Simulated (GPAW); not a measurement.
## Ag chain with one Au atom in line: current against bias, fitted and tested on a withheld row

System: Ag chain with one Au atom in line, 12 Ag and 1 Au in the cell. Cell as run: a = 9.000, b = 9.000, c = 34.410 Å, angles 90.0, 90.0, 90.0°, 13 atoms. From the study “Settings that the conductance of a Ag chain with one Au atom in line needs”.

Method: GPAW LCAO, PAW setups; Landauer transmission from Green's functions with principal layers (ASE), zero bias; GPAW LCAO, PAW setups; Landauer transmission from Green's functions with principal layers (ASE), zero bias (GPAW 26.7.0). Settings shared by all rows: szp(dzp) basis, LDA, grid spacing 0.2 Å, smearing width 0.1 eV, energies (-2, 2, 0.05) eV, broadening 0.0001 eV, 1×1×3 SCF mesh, 11 k-points along the leads, period 10.64 Å, temperature 300 K. The geometry was built from estimated bond lengths and not relaxed, so the numbers describe this model structure. The run had no spin polarisation, so a magnetic state, which chains and small molecules with open shells often have, wasn't tested. Spin-orbit coupling is left out, which matters for the heavy atoms here. The currents use the zero-bias T(E) throughout, which holds only while the bias is small against the distance to the nearest feature.

Current through one cell, from the zero-bias transmission. not self-consistent under bias; the bias window is split evenly.

Computed values, one withheld:

```tsv
bias (V)	current (μA)
0.1	6.6
0.2	13.1
0.5	32.5
1	?
1.5	91.7
2	111.0
```

Q: Fit the rows given and predict the current at bias = 1 V.

**Law.** With a transmission fixed at zero bias and a window split evenly, the current is odd in the bias: the first term is the conductance and the next ones follow the change of the transmission across the window. In symbols, I = c1 V + c3 V³ + c5 V⁵, with current in μA.

**Fit.** Least squares on 5 rows gives c1 = 65.368, c3 = -1.1314 and c5 = -0.33385.

```tsv
bias (V)	computed	fit	computed − fit
0.1	6.6	6.54	0.06
0.2	13.1	13.06	0.04
0.5	32.5	32.53	-0.03
1.5	91.7	91.70	0.00
2	111.0	111.00	0.00
```

In this fit the linear term is a conductance of 0.844 G₀ (G₀ = 77.48 μS).

**Prediction.** At bias = 1 V the law predicts 63.90 μA. The computed value is 63.3 μA, 0.60 below the prediction (0.9 % of it). The row lies between fitted rows, so this is an interpolation. The miss is 17 times the rms residual of the fit, 0.04.

Cost of the run (GPAW, transmission, LDA, LCAO, Ag12Au, 13 atoms, k-mesh 1×1×3, basis szp(dzp), transverse mesh 1×1): 35 s of wall time on 1 thread of Arm Neoverse V2, shared host.

[Logs are printed without paths, hosts, clocks, repeated set-up lines and the standing remarks that a program may print on its own settings, such as how far it seeks lower states.]

[Hosts, paths, dates, database ids (printed as entryN), source tags and the programs' standing remarks are cut or masked in the printed files.]
